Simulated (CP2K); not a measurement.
Consider methylthiopyrazine at its PBE geometry (Å).

```xyz
14

C    -2.6783    0.3468   -0.1039
S    -1.7359   -1.1924   -0.2006
C    -0.0904   -0.5826   -0.0616
C     0.9778   -1.5110   -0.1098
N     2.2503   -1.1302   -0.0050
C     2.4690    0.1935    0.1491
C     1.4190    1.1062    0.1919
N     0.1296    0.7306    0.0884
H    -3.7323    0.0561   -0.1879
H    -2.4999    0.8516    0.8518
H    -2.4052    1.0175   -0.9260
H     0.7838   -2.5794   -0.2373
H     3.5074    0.5174    0.2368
H     1.6052    2.1758    0.3142
```

Method: CP2K XAS_TDP, all-electron GAPW, PBEh(45%), aug-cc-pVDZ, TDA, GW2X-corrected core level, ZORA, spin–orbit coupling.

Predict the bright core excitations at the S L₂,₃ edge.

Leading lines: S2 168.53 eV. The leading line of an atom is its first one with 35 % of the strongest within 2.5 eV of its lowest line over the strength cut. Core ionisation energies at this level: S2 170.75/170.85/171.90 eV; the 2p½ level lies 1.10 eV above the 2p3/2 pair.

The first six lines of each atom computed with a strength over 0.0003:

```
              atom  energy (eV)  states  strength, one atom  above the computed threshold
S2 (bonded to 2 C)       166.96       1              0.0018                              
                         167.18       1              0.0013                              
                         167.50       1              0.0004                              
                         168.04       1              0.0014                              
                         168.27       1              0.0029                              
                         168.36       1              0.0009
```

Lines are vertical, at one geometry, with no vibrational structure. GW2X ionisation energies and lines can be off by 1 to 2 eV either way, and a good line position may hide errors that cancel. Rydberg lines, and the discretised continuum above threshold, depend on the basis and the box.

Measured cost: 49 s on 2 threads of Arm Neoverse V2, shared host (CP2K, core-level spectrum, PBEh(45%), all-electron, C5H6N2S, 14 atoms, basis aug-cc-pVDZ).

[Banner, clock and machine lines of the logs are left out without a mark of their own.]

[Logs are printed without paths, hosts, clocks, repeated set-up lines and the standing remarks that a program may print on its own settings, such as how far it seeks lower states.]

[Hosts, paths, dates, database ids (printed as entryN), source tags and the programs' standing remarks are cut or masked in the printed files.]
